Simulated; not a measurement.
## Simulated STM of Zr(0001)-(2x2)-Au, hcp site

Aim: Tersoff-Hamann images and vacuum spectra of Zr(0001)-(2x2)-Au, hcp site.

Program: an electronic-structure code. Level of theory: plane-wave DFT, PBE-D3(BJ), built-in PAW, in the first sound run; inputs show where later runs differ. Results are calculated unless marked as measured.

This is a report of a sequence of runs, with most program output left out.

### Step 1. The structure

The cell holds 17 atoms: 16 Zr and 1 Au. Its edges and angles: a = 6.460 Å, b = 6.460 Å, c = 27.283 Å, α = 90.0°, β = 90.0°, γ = 60.0°. Vacuum lies along c.

### Step 2. Relaxation

The structure is relaxed first, because levels and dipoles at a surface follow the positions of the outer atoms.

Contents of input.yaml:

```yaml
crystal:
  lattice:
    - [6.46, 0.0, 0.0]
    - [3.23, 5.5945241084, 0.0]
    - [0.0, 0.0, 27.2834993265]
  atoms:
    - { symbol: Zr, position: [0.33333333, 0.33333333, 0.3115436146] }
    - { symbol: Zr, position: [0.33333333, 0.83333333, 0.3115436146] }
    - { symbol: Zr, position: [0.83333333, 0.33333333, 0.3115436146] }
    - { symbol: Zr, position: [0.83333333, 0.83333333, 0.3115436146] }
    - { symbol: Zr, position: [0.0, 0.0, 0.4058385205] }
    - { symbol: Zr, position: [0.0, 0.5, 0.4058385205] }
    - { symbol: Zr, position: [0.5, 0.0, 0.4058385205] }
    - { symbol: Zr, position: [0.5, 0.5, 0.4058385205] }
    - { symbol: Zr, position: [0.33333333, 0.33333333, 0.5001334263] }
    - { symbol: Zr, position: [0.33333333, 0.83333333, 0.5001334263] }
    - { symbol: Zr, position: [0.83333333, 0.33333333, 0.5001334263] }
    - { symbol: Zr, position: [0.83333333, 0.83333333, 0.5001334263] }
    - { symbol: Zr, position: [0.0, 0.0, 0.5944283322] }
    - { symbol: Zr, position: [0.0, 0.5, 0.5944283322] }
    - { symbol: Zr, position: [0.5, 0.0, 0.5944283322] }
    - { symbol: Zr, position: [0.5, 0.5, 0.5944283322] }
    - { symbol: Au, position: [0.3333333333, 0.3333333333, 0.6884563854] }
kpoints:
  mp_grid: { grid: [5, 5, 1] }
hamiltonian:
  xc: pbe
  dispersion: d3bj
scf:
  occupations: { method: fermi_dirac, width: 0.1 }
  convergence: { dr2_threshold: 1.0e-08 }
efield:
  axis: 3
  dipole_correction: true
  ramp_position: 0.97
  ramp_width: 0.06
relax:
  f_tol: 0.015
  max_steps: 90
  constraints: [{ sites: [0, 1, 2, 3, 4, 5, 6, 7] }]
output:
  write_potential: true
  write_density: true
  volumetric_format: npy
```

Launch:

```bash
> dft run input.yaml --threads 4 --pin off --max-ram 12288MiB --backend cpu --events-out ev --progress --plain --runs-dir out
```

It took 48 s on 4 threads of Intel Xeon Platinum 8559C (Emerald Rapids), shared host; peak memory 2.7 GiB; 3.1 min of CPU time.

Step by step:

| step | energy less that of the first step (eV) | largest force component (eV/Å) |
| --- | --- | --- |
| 1 | 0.0000 | 2.0264 |
| 2 | -0.4212 | 1.5804 |
| 3 | -0.6586 | 0.6155 |
| 4 | -0.7342 | 0.1037 |
| 5 | -0.7441 | 0.0546 |
| 6 | -0.7450 | 0.0075 |

Forces are held to the 6 operations that the run works with; a distortion that breaks them can't arise in this run.

The atoms that moved most (Å):

| atom | dx | dy | dz | length |
| --- | --- | --- | --- | --- |
| Au17 | 0.000 | 0.000 | -0.623 | 0.623 |
| Zr14 | -0.030 | 0.018 | -0.102 | 0.108 |
| Zr16 | 0.030 | 0.018 | -0.102 | 0.108 |
| Zr15 | 0.000 | -0.035 | -0.102 | 0.108 |
| Zr13 | 0.000 | 0.000 | -0.064 | 0.064 |
| Zr9 | 0.000 | 0.000 | 0.028 | 0.028 |
| Zr12 | 0.020 | 0.012 | 0.016 | 0.028 |
| Zr10 | -0.020 | 0.012 | 0.016 | 0.028 |

The relaxed structure:

```cif
data_structure
_symmetry_space_group_name_H-M 'P 1'
_symmetry_Int_Tables_number 1
_cell_length_a 6.4600
_cell_length_b 6.4600
_cell_length_c 27.2835
_cell_angle_alpha 90.000
_cell_angle_beta 90.000
_cell_angle_gamma 60.000
_cell_volume 986.04
loop_
_atom_site_label
_atom_site_type_symbol
_atom_site_fract_x
_atom_site_fract_y
_atom_site_fract_z
_atom_site_occupancy
Zr1 Zr 0.33333 0.33333 0.31154 1
Zr2 Zr 0.33333 0.83333 0.31154 1
Zr3 Zr 0.83333 0.33333 0.31154 1
Zr4 Zr 0.83333 0.83333 0.31154 1
Zr5 Zr 0.00000 0.00000 0.40584 1
Zr6 Zr 0.00000 0.50000 0.40584 1
Zr7 Zr 0.50000 0.00000 0.40584 1
Zr8 Zr 0.50000 0.50000 0.40584 1
Zr9 Zr 0.33333 0.33333 0.50116 1
Zr10 Zr 0.32918 0.83541 0.50071 1
Zr11 Zr 0.83541 0.32918 0.50071 1
Zr12 Zr 0.83541 0.83541 0.50071 1
Zr13 Zr 0.00000 0.00000 0.59209 1
Zr14 Zr 0.99372 0.50314 0.59068 1
Zr15 Zr 0.50314 0.99372 0.59068 1
Zr16 Zr 0.50314 0.50314 0.59068 1
Au17 Au 0.33333 0.33333 0.66561 1
```

This step gave:

| Item | Value |
| --- | --- |
| energy at zero smearing | -80091.0672 eV |
| work function, upper face | 4.182 eV |
| dipole along the normal | 8.86e-4 e·Å |

The relaxation took 6 steps and lowered the energy by 0.74 eV; the largest force on the free atoms ends at 0.0075 eV/Å.

The work function of the upper face is 4.18 eV.

### Step 3. Band densities for the images

This step: plane-wave DFT, PBE-D3(BJ), built-in PAW; Tersoff-Hamann images.

In the Tersoff-Hamann model the current follows the density of the states between the Fermi level and the bias, at the tip's place. That density is a faint tail, so the mesh is dense, empty bands are added and converged tightly, and narrow windows give the spectrum.

Contents of input.yaml:

```yaml
crystal:
  lattice:
    - [6.46, 0.0, 0.0]
    - [3.23, 5.5945241084, 0.0]
    - [0.0, 0.0, 27.2834993265]
  atoms:
    - { symbol: Zr, position: [0.3333333333, 0.3333333333, 0.3115436146] }
    - { symbol: Zr, position: [0.3333333333, 0.8333333333, 0.3115436146] }
    - { symbol: Zr, position: [0.8333333333, 0.3333333333, 0.3115436146] }
    - { symbol: Zr, position: [0.8333333333, 0.8333333333, 0.3115436146] }
    - { symbol: Zr, position: [0.0, 0.0, 0.4058385205] }
    - { symbol: Zr, position: [0.0, 0.5, 0.4058385205] }
    - { symbol: Zr, position: [0.5, 0.0, 0.4058385205] }
    - { symbol: Zr, position: [0.5, 0.5, 0.4058385205] }
    - { symbol: Zr, position: [0.3333333333, 0.3333333333, 0.5011613191] }
    - { symbol: Zr, position: [0.3291805939, 0.835409703, 0.5007065728] }
    - { symbol: Zr, position: [0.835409703, 0.3291805939, 0.5007065728] }
    - { symbol: Zr, position: [0.835409703, 0.835409703, 0.5007065728] }
    - { symbol: Zr, position: [0.0, 0.0, 0.59208887] }
    - { symbol: Zr, position: [-0.0062820938, 0.5031410469, 0.5906801151] }
    - { symbol: Zr, position: [0.5031410469, -0.0062820938, 0.5906801151] }
    - { symbol: Zr, position: [0.5031410469, 0.5031410469, 0.5906801151] }
    - { symbol: Au, position: [0.3333333333, 0.3333333333, 0.6656091665] }
kpoints:
  mp_grid: { grid: [12, 12, 1] }
hamiltonian:
  xc: pbe
  dispersion: d3bj
scf:
  occupations: { method: fermi_dirac, width: 0.05 }
  convergence: { dr2_threshold: 1.0e-09 }
  n_extra_bands: 33
efield:
  axis: 3
  dipole_correction: true
  ramp_position: 0.97
  ramp_width: 0.06
output:
  band_densities:
    - { e_range: [-0.3, 0] }
    - { e_range: [-1.0, 0] }
    - { e_range: [-2.0, 0] }
    - { e_range: [0, 0.3] }
    - { e_range: [0, 1.0] }
    - { e_range: [0, 2.0] }
    - { e_range: [-2.0, -1.8] }
    - { e_range: [-1.8, -1.6] }
    - { e_range: [-1.6, -1.4] }
    - { e_range: [-1.4, -1.2] }
    - { e_range: [-1.2, -1.0] }
    - { e_range: [-1.0, -0.8] }
    - { e_range: [-0.8, -0.6] }
    - { e_range: [-0.6, -0.4] }
    - { e_range: [-0.4, -0.2] }
    - { e_range: [-0.2, 0.0] }
    - { e_range: [0.0, 0.2] }
    - { e_range: [0.2, 0.4] }
    - { e_range: [0.4, 0.6] }
    - { e_range: [0.6, 0.8] }
    - { e_range: [0.8, 1.0] }
    - { e_range: [1.0, 1.2] }
    - { e_range: [1.2, 1.4] }
    - { e_range: [1.4, 1.6] }
    - { e_range: [1.6, 1.8] }
    - { e_range: [1.8, 2.0] }
  band_residual_tolerance: 0.0001
  dos: { projected: true, e_range: [-5, 4] }
  write_potential: true
  write_density: true
  volumetric_format: npy
```

It took 87 s on 4 threads; peak memory 4.8 GiB.

This step gave:

| Item | Value |
| --- | --- |
| energy at zero smearing | -80091.0703 eV |
| work function, lower face | 4.206 eV |
| dipole along the normal | 0.004778 e·Å |
| decay constant at -0.3 V | 1.146 Å⁻¹ |
| decay constant at -1 V | 1.173 Å⁻¹ |
| decay constant at -2 V | 1.210 Å⁻¹ |
| decay constant at +0.3 V | 1.075 Å⁻¹ |
| decay constant at +1 V | 1.035 Å⁻¹ |
| decay constant at +2 V | 0.9653 Å⁻¹ |
| step between the vacuum levels | -0.02392 eV |

Tip height over the top atom over a1 and a2. Constant current at the density 1.202e-05 e/Å^3, sample bias +0.3 V.

Values in Å, 12 rows by 16 columns, each cell a mean:
```
3.02 3.04 3.10 3.18 3.27 3.36 3.42 3.47 3.48 3.47 3.43 3.36 3.27 3.18 3.09 3.04
3.12 3.12 3.13 3.16 3.20 3.24 3.28 3.32 3.34 3.34 3.33 3.30 3.25 3.21 3.16 3.13
3.27 3.28 3.28 3.28 3.26 3.25 3.25 3.25 3.25 3.25 3.25 3.25 3.24 3.24 3.25 3.26
3.42 3.45 3.47 3.46 3.43 3.39 3.34 3.28 3.25 3.22 3.21 3.22 3.24 3.28 3.33 3.38
3.52 3.58 3.62 3.63 3.61 3.56 3.50 3.41 3.34 3.26 3.23 3.22 3.24 3.30 3.38 3.46
3.57 3.65 3.72 3.75 3.75 3.72 3.66 3.57 3.47 3.36 3.28 3.24 3.24 3.30 3.40 3.49
3.57 3.67 3.76 3.82 3.84 3.83 3.79 3.71 3.61 3.48 3.37 3.28 3.24 3.28 3.37 3.48
3.51 3.63 3.74 3.82 3.87 3.88 3.86 3.80 3.72 3.59 3.47 3.34 3.25 3.24 3.31 3.41
3.40 3.53 3.66 3.76 3.83 3.87 3.87 3.83 3.77 3.66 3.54 3.40 3.28 3.21 3.22 3.30
3.26 3.38 3.53 3.65 3.74 3.80 3.82 3.81 3.76 3.68 3.57 3.44 3.30 3.19 3.14 3.18
3.11 3.21 3.35 3.48 3.59 3.67 3.71 3.72 3.70 3.64 3.56 3.44 3.30 3.18 3.08 3.07
3.02 3.07 3.18 3.29 3.40 3.50 3.56 3.59 3.59 3.56 3.50 3.40 3.29 3.18 3.07 3.02
```
Columns: a1 from 0 to 0.978; rows upwards: a2 from 0 to 0.978.

Tip height over the top atom over a1 and a2. Constant current at the density 7.796e-06 e/Å^3, sample bias -0.3 V.

Ten even steps from '_' (3.26 Å) to '@' (3.71 Å):
```
....::::----======++++++++++++======----::::..
::::::::::::------==============------::::::::
::::::::::::::::::----------------::::::::::::
----------::::::::::::::::::::::::::::::::::--
--------------::::::................::::::----
==============--::::....__________....::::--==
==++++++++++++==----::..____________..::----==
++++**********++====--::..__________..::--====
++****########****++==--::..________..::--==++
++**####%%%%%%####**++==--::..______..::--==++
**####%%%%%%%%%%%%##**++==--::..____..::--==++
**####%%@@@@@@@@%%%%##**++==--::......::--==++
**##%%%%@@@@@@@@@@@@%%##**++==--::....::--==++
++**##%%@@@@@@@@@@@@@@%%##**++==--::::::--==++
++**##%%@@@@@@@@@@@@@@%%%%##**==--::::::::--==
++**##%%%%@@@@@@@@@@@@@@%%##**++==--::::::--==
==++**##%%@@@@@@@@@@@@@@%%%%##**++==--::::--==
--==**####%%@@@@@@@@@@@@%%%%##**++==--::::::--
--==++**####%%%%@@@@@@@@%%%%##**++==----::::--
::--==++**####%%%%%%%%%%%%####**++==----::::::
::::--==++****######%%######****++==----::::::
..::::--====++******######****++++==----::::..
....::::----==++++++******++++++====----::::..
```
Columns: a1 from 0 to 0.978; rows upwards: a2 from 0 to 0.978.

Tip height over the top atom over a1 and a2. Constant current at the density 1.820e-05 e/Å^3, sample bias -1 V.

Values in Å, 12 rows by 16 columns, each cell a mean:
```
3.31 3.32 3.33 3.36 3.39 3.42 3.45 3.47 3.47 3.46 3.45 3.42 3.39 3.36 3.33 3.32
3.34 3.35 3.35 3.35 3.35 3.35 3.35 3.36 3.36 3.36 3.35 3.35 3.35 3.35 3.34 3.34
3.40 3.41 3.42 3.41 3.38 3.36 3.33 3.30 3.28 3.27 3.27 3.28 3.30 3.33 3.36 3.39
3.47 3.50 3.51 3.50 3.48 3.44 3.39 3.33 3.28 3.24 3.23 3.24 3.27 3.32 3.38 3.43
3.52 3.56 3.60 3.61 3.59 3.55 3.50 3.42 3.35 3.28 3.24 3.23 3.26 3.32 3.40 3.47
3.54 3.61 3.66 3.68 3.68 3.66 3.61 3.54 3.46 3.37 3.30 3.27 3.27 3.32 3.40 3.48
3.54 3.62 3.69 3.73 3.74 3.73 3.70 3.64 3.57 3.48 3.39 3.33 3.30 3.33 3.39 3.47
3.51 3.59 3.67 3.73 3.76 3.77 3.75 3.71 3.65 3.57 3.48 3.40 3.35 3.34 3.38 3.45
3.46 3.54 3.63 3.69 3.74 3.76 3.76 3.74 3.69 3.62 3.54 3.46 3.39 3.35 3.36 3.40
3.40 3.46 3.55 3.62 3.67 3.71 3.73 3.72 3.69 3.63 3.57 3.49 3.42 3.36 3.34 3.36
3.34 3.38 3.45 3.52 3.58 3.62 3.65 3.66 3.64 3.61 3.56 3.49 3.43 3.37 3.33 3.32
3.31 3.33 3.37 3.41 3.46 3.51 3.54 3.56 3.56 3.54 3.51 3.46 3.41 3.37 3.33 3.31
```
Columns: a1 from 0 to 0.978; rows upwards: a2 from 0 to 0.978.

Tip height over the top atom over a1 and a2. Constant current at the density 2.716e-05 e/Å^3, sample bias -2 V.

Ten even steps from '_' (3.10 Å) to '@' (3.87 Å):
```
........::::----======++++======----::::......
..........::::::------------------::::::......
..............::::::::::::::::::::::::........
::::::::::::..............................::::
::::::::::::::::........................::::::
--------------::::....______________....::::--
--============----::....____________....::----
==++++++++++++====--::....__________....::--==
++++************++==--::....________....::--==
++****##########**++==--::....______....::--==
++**####%%%%%%%%##****++--::....____....::--++
++**##%%%%%%@@%%%%####**++--::....__....::--++
++**##%%%%@@@@@@@@%%%%##**==--::........::--==
++**##%%@@@@@@@@@@@@%%##**++==--::......::--==
==**##%%%%@@@@@@@@@@@@%%##**++==--::....::--==
==++**##%%@@@@@@@@@@@@%%%%##**==--::::..::::--
--==++####%%@@@@@@@@@@@@%%##**++==--::....::--
--==++**##%%%%@@@@@@@@%%%%##**++==--::::..::::
::--==++**####%%%%@@%%%%%%##**++==--::::....::
..::--==++**####%%%%%%%%####**++==--::::......
....::--==++++**##########****++==--::::......
......::--====++************++++==--::::......
........::----====++++++++++++==----::::......
```
Columns: a1 from 0 to 0.978; rows upwards: a2 from 0 to 0.978.

Density over a1 and a2. Constant height 3.5 Å over the top atom, sample bias +1 V.

Ten even steps from '_' (0.21 × 1e-4 e/Å³) to '@' (2.04 × 1e-4 e/Å³):
```
____________......::::::::::::......__________
________________..................____________
____________________............______________
______________________________________________
______________________________________________
..............______________________________..
......::::........________________________....
::::::::::::::::......__________________......
::::------------::::....________________....::
::--====++++====----::....______________....::
::--==++******++++==--::....____________....::
::--++****######**++==--::....__________....::
::--++**##%%%%%%##**++==--::....________....::
::--==**##%%@@@@@@%%**++==--::..__________..::
::--==++##%%@@@@@@@@##**++--::....________....
..::--++**##@@@@@@@@%%##++==--::..__________..
..::--==++**%%@@@@@@%%##**==--::....________..
__..::--==++**##%%%%%%##**++--::....__________
__....::--==++**######****++--::::..__________
____....::--==++++******++==--::::..__________
______....::----====++++====--::....__________
________....::::------------::::....__________
____________....::::::::::::::::....__________
```
Columns: a1 from 0 to 0.978; rows upwards: a2 from 0 to 0.978.

Local density of states 4 A over the top atom against energy, zero at the Fermi level; values in e/(Å³ eV):

| energy (eV) | mean over the cell | over Au (atom 17) |
| --- | --- | --- |
| -1.90 | 3.5e-6 | 1.3e-5 |
| -1.70 | 4.1e-6 | 1.7e-5 |
| -1.50 | 1.4e-6 | 4.4e-6 |
| -1.30 | 1.2e-6 | 4.3e-6 |
| -1.10 | 2.0e-6 | 4.8e-6 |
| -0.90 | 4.1e-6 | 6.5e-6 |
| -0.70 | 8.2e-6 | 1.9e-5 |
| -0.50 | 1.7e-6 | 3.7e-6 |
| -0.30 | 4.4e-6 | 5.8e-6 |
| -0.10 | 9.8e-6 | 1.5e-5 |
| 0.10 | 1.5e-5 | 3.2e-5 |
| 0.30 | 1.3e-5 | 3.4e-5 |
| 0.50 | 1.3e-5 | 3.4e-5 |
| 0.70 | 3.7e-5 | 1.1e-4 |
| 0.90 | 3.9e-5 | 1.1e-4 |
| 1.10 | 4.7e-5 | 1.3e-4 |
| 1.30 | 7.5e-5 | 2.3e-4 |
| 1.50 | 7.8e-5 | 2.4e-4 |
| 1.70 | 1.0e-4 | 3.3e-4 |
| 1.90 | 1.2e-4 | 3.6e-4 |

States from 0 to 2 eV. The planar mean of the window's density by height over the top atom:

| height over the top atom (Å) | planar mean of the window's density (e/Å³) |
| --- | --- |
| 1.50 | 0.00956 |
| 1.75 | 0.00655 |
| 2.00 | 0.00435 |
| 2.25 | 0.00284 |
| 2.50 | 0.00182 |
| 2.75 | 0.00116 |
| 3.00 | 7.3e-4 |
| 3.25 | 4.6e-4 |
| 3.50 | 2.8e-4 |
| 3.75 | 1.8e-4 |
| 4.00 | 1.1e-4 |
| 4.25 | 6.7e-5 |
| 4.50 | 4.1e-5 |
| 4.75 | 2.5e-5 |
| 5.00 | 1.5e-5 |
| 5.25 | 9.5e-6 |
| 5.50 | 5.9e-6 |
| 5.75 | 3.6e-6 |
| 6.00 | 2.2e-6 |
| 6.25 | 1.4e-6 |
| 6.50 | 8.6e-7 |
| 6.75 | 5.4e-7 |
| 7.00 | 3.4e-7 |
| 7.25 | 2.1e-7 |

Projected DOS per atom over height of the atomic layer and energy from the Fermi level. Layers: Zr4 Zr4 Zr4 Zr4 Au from below.

Ten even steps from '0' (0.0 states/eV) to '9' (12.0 states/eV), each cell a mean:
```
00000
11110
01110
11110
11110
21010
10010
10000
11000
11110
10000
00000
01110
01100
01100
00000
00000
00000
00002
00009
00009
00002
```
Columns: height of the atomic layer (Å) from 8.5 to 18.2 (not evenly spaced); rows upwards: energy from the Fermi level (eV) from -4.97 to 2.1.

[end of part 1 of 3]

[Logs are printed without paths, hosts, clocks, repeated set-up lines and the standing remarks that a program may print on its own settings, such as how far it seeks lower states.]

[Hosts, paths, dates, database ids (printed as entryN), source tags and the programs' standing remarks are cut or masked in the printed files.]
